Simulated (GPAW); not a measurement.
Planning a run of GPAW 26.7.0 on Al3InN4 (ordered alloy, started on the zincblende lattice) (I-42m). The input:

The structure was built from a prototype and need not be the compound's stable phase.

```python
import json
import numpy as np
from gpaw.mpi import world
from gpaw.response.g0w0 import G0W0

gw = G0W0('full.gpw',
    filename='gw',
    kpts=[0],
    bands=(19, 23),
    ecut=48,
    nbands=70,
    integrate_gamma='WS',
    ppa=True)
gw.calculate()
res = {mode: {k: v for k, v in r.items() if k != 'sigma_eskwn'}
       for mode, r in gw.all_results.items()}

if world.rank == 0:
    with open('result.json', 'w') as f:
        json.dump(res, f, default=lambda x: x.tolist())
```

```sh
mpirun -n 8 gpaw python run.py
```

The stored states that it reads are on a 4×4×4 mesh. The structure is tetragonal, space group I-42m (No. 121). The conventional cell has a = 4.548 Å, b = 4.548 Å, c = 9.063 Å, α = 90.00°, β = 90.00°, γ = 90.00°. Nearest to Al lie 4 N at 1.92 Å. Nearest to N lie 3 Al at 1.90 to 1.92 Å and 1 In at 2.14 Å. Al has 4 N at 1.90 Å nearest. In has 4 N at 2.14 Å nearest. Farther neighbours and most contacts between anions are not listed.

Q: Estimate wall time and host memory on 8 MPI ranks of Arm Neoverse V1, shared host.

It took 33 s; on shared hardware allow 16 s to 66 s. Peak host memory was 3.5 GiB.

The screening grows as filled bands × empty bands × pairs of k points, times the square of the screening basis for the matrix.

[Paths, hosts, dates, memory and timing lines, banners, echoed tables and standing remarks are left out of the program output.]

[Logs are printed without paths, hosts, clocks, repeated set-up lines and the standing remarks that a program may print on its own settings, such as how far it seeks lower states.]

[Runs of the session that timed out or met a known fault of the program may be left out.]

[Hosts, paths, dates, database ids (printed as entryN), source tags and the programs' standing remarks are cut or masked in the printed files.]
